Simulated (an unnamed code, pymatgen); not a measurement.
# Diffraction from AsC with C on site 2 exchanged with As on site 1

```cif
data_sample
_cell_length_a 3.09627
_cell_length_b 6.54700
_cell_length_c 6.06999
_cell_angle_alpha 90.0000
_cell_angle_beta 90.0000
_cell_angle_gamma 90.0000
_space_group_name_H-M_alt 'Fmm2'
_space_group_IT_number 42
loop_
_space_group_symop_operation_xyz
  'x,y,z'
  '-x,-y,z'
  '-x,y,z'
  'x,-y,z'
  'x+1/2,y+1/2,z'
  '-x+1/2,-y+1/2,z'
  '-x+1/2,y+1/2,z'
  'x+1/2,-y+1/2,z'
  'x+1/2,y,z+1/2'
  '-x+1/2,-y,z+1/2'
  '-x+1/2,y,z+1/2'
  'x+1/2,-y,z+1/2'
  'x,y+1/2,z+1/2'
  '-x,-y+1/2,z+1/2'
  '-x,y+1/2,z+1/2'
  'x,-y+1/2,z+1/2'
loop_
_atom_site_label
_atom_site_type_symbol
_atom_site_fract_x
_atom_site_fract_y
_atom_site_fract_z
_atom_site_occupancy
  As1 As 0.500000 0.000000 0.17754 1
  C1 C 0.500000 0.000000 0.49626 1
```

A made-up structure: cell and coordinates come from a PBEsol relaxation of a made-up starting structure.

Simulated with pymatgen: kinematic powder X-ray diffraction, neutral independent atoms without anomalous dispersion, Lorentz-polarisation factor of an unpolarised beam without monochromator; no thermal factor.

Radiation: Cu Kα1 X-rays, λ = 1.54056 Å; lines of intensity 0.1 or more. Sites are counted in the order of the table. The series: C on site 2 exchanged with As on site 1. At x = 0.4 the mixed sites hold 0.6 As, 0.4 C (multiplicity 4); 0.6 C, 0.4 As (multiplicity 4), and the other members scale with x.

Line positions don't change along the series; relative intensities do.

| 2θ (°) | hkl | x = 0 | 0.02 | 0.08 | 0.4 |
| --- | --- | --- | --- | --- | --- |
| 27.22 | 020 | 73.2 | 76.7 | 88.3 | 100.0 |
| 29.41 | 002 | 37.5 | 37.0 | 35.6 | 15.7 |
| 35.28 | 111 | 100.0 | 100.0 | 100.0 | 60.0 |
| 40.50 | 022 | 31.9 | 31.5 | 30.2 | 12.7 |
| 53.50 | 131 | 30.2 | 30.2 | 30.0 | 17.1 |
| 56.04 | 113 | 34.9 | 36.5 | 42.0 | 47.1 |
| 56.15 | 040 | 8.7 | 9.1 | 10.5 | 11.9 |
| 59.68 | 200 | 7.2 | 7.5 | 8.7 | 9.8 |
| 61.01 | 004 | 5.4 | 5.4 | 5.6 | 4.0 |
| 64.65 | 042 | 8.1 | 8.0 | 7.6 | 3.0 |
| 66.79 | 220 | 10.1 | 10.6 | 12.2 | 13.8 |
| 67.91 | 202 | 7.0 | 6.9 | 6.5 | 2.6 |
| 68.04 | 024 | 7.7 | 7.8 | 8.0 | 5.7 |
| 70.29 | 133 | 17.3 | 18.1 | 20.8 | 23.3 |
| 74.61 | 222 | 10.7 | 10.5 | 10.0 | 4.0 |
| 81.26 | 151 | 9.0 | 9.0 | 8.9 | 5.0 |
| 86.45 | 240 | 5.1 | 5.3 | 6.1 | 6.9 |
| 87.52 | 115 | 6.9 | 6.8 | 6.2 | 1.5 |
| 87.61 | 044 | 4.0 | 4.0 | 4.2 | 3.0 |
| 89.81 | 060 | 2.4 | 2.5 | 2.8 | 3.2 |

Among lines that reach an intensity of 2 and stay in both lists, at x = 0.4 020 rises most in proportion (73.2 to 100.0) and 115 falls most (6.9 to 1.5). Each list is scaled to its own strongest line, so a change of that line moves all others; ratios of lines are what counts.

The contrast between C and As is 27 electrons for X-rays and 0.07 fm for neutrons (6.646 and 6.58 fm).

**Question.** A further sample has I(020) = 100.00 and I(115) = 4.14. What is x?

The ratio I(020)/I(115) runs 10.540 at 0, 11.323 at 0.02, 14.227 at 0.08, 68.027 at 0.4. The sample's 24.155 interpolates to 0.188 on a logarithmic scale of the ratio; the value used was 0.2.

The same ends with neutrons of λ = 1.909 Å (no thermal factor), 2θ from 0° to 90°, the lines of either list (24 at most); a dash means under 0.1:

| 2θ (°) | hkl | x = 0 | 0.4 |
| --- | --- | --- | --- |
| 33.91 | 020 | 86.3 | 86.3 |
| 36.66 | 002 | 13.1 | 13.1 |
| 44.11 | 111 | 62.5 | 62.5 |
| 50.79 | 022 | 14.8 | 14.8 |
| 67.80 | 131 | 31.6 | 31.6 |
| 71.20 | 113 | 100.0 | 100.0 |
| 71.35 | 040 | 25.4 | 25.4 |
| 76.13 | 200 | 23.5 | 23.5 |
| 77.95 | 004 | 9.6 | 9.6 |
| 82.99 | 042 | 7.5 | 7.5 |
| 86.00 | 220 | 41.3 | 41.3 |
| 87.60 | 202 | 7.1 | 7.1 |
| 87.78 | 024 | 17.1 | 17.1 |

Wall times in the study that this comes from, which may hold more runs than are used here (AsC), all on 4 threads of Arm Neoverse V2, shared host:

| program | run | level | atoms | k-mesh | cutoff | runs | wall time |
| --- | --- | --- | --- | --- | --- | --- | --- |
| pymatgen | X-ray powder pattern | – | – | – | – | 4 | 1.2 s each |
| pymatgen | neutron powder pattern | – | – | – | – | 2 | 1.2 to 1.3 s each |
| unnamed code | cell relaxation | PBEsol | 2 | 10×10×10 | 420 eV | 1 | 33 s |

[Logs are printed without paths, hosts, clocks, repeated set-up lines and the standing remarks that a program may print on its own settings, such as how far it seeks lower states.]

[A formula made up here can match a known compound.]
